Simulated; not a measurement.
Records of electronic-structure calculations.

### CaSiAg in the AlB2 type: lattice stability ahead of a resistivity run

The structure is hexagonal, space group P-6m2 (No. 187). Conventional cell: a = 4.509 Å, b = 4.509 Å, c = 3.637 Å, α = 90.00°, β = 90.00°, γ = 120.00°. Nearest to Ca lie 6 Ag at 3.18 Å and 6 Si at 3.18 Å. Si has 3 Ag at 2.60 Å and 6 Ca at 3.18 Å nearest. Nearest to Ag lie 3 Si at 2.60 Å and 6 Ca at 3.18 Å. Farther neighbours are not listed.

```xyz
3
Lattice="4.5091 0.0000 0.0000 -2.2545 3.9050 0.0000 0.0000 0.0000 3.6370" Properties=species:S:1:pos:R:3 pbc="T T T"
Ca    0.0000    0.0000    0.0000
Si    0.0000    2.6033    1.8185
Ag    2.2545    1.3017    1.8185
```

| Property | Result |
| --- | --- |
| method | DFT PBE, scalar-relativistic, plane waves, PAW; PAW set soft_1 |
| program | unnamed code |
| settings of one run | cutoff 420 eV, 6×6×6 k-mesh, Methfessel-Paxton occupations, smearing width 0.2 eV, 3×3×2 q-mesh, PAW set soft 1 |
| cost | 6 runs, 2.2 min in all on 4 threads of Arm Neoverse V2, shared host (the runs of this entry) |
| notes | The structure was built from a prototype and need not be the compound’s stable phase. The program’s warnings: vibrations at or below zero. The structure is a hand-built model. The structure was built by hand as an ordered model, and its stability against other phases was not tested. |
| phonon run of the rows without a label of their own | PBE, q 3×3×2, k 6×6×6 |
| softest mode on the q mesh | -107 cm⁻¹ at q = (0.333, 0.333, 0.5) |
| highest frequency, solved or plainly interpolated | 302 cm⁻¹ |

The lattice is dynamically unstable at this level: a mode at q = (0.333, 0.333, 0.5) is imaginary, 107i cm⁻¹, so no harmonic coupling constant or resistivity is defined for this structure. These meshes are coarse, and single modes of a metal can move by tens of cm⁻¹ with the k mesh. The phonon runs are not spin-polarised.

[Logs are printed without paths, hosts, clocks, repeated set-up lines and the standing remarks that a program may print on its own settings, such as how far it seeks lower states.]

[Hosts, paths, dates, database ids (printed as entryN), source tags and the programs' standing remarks are cut or masked in the printed files.]
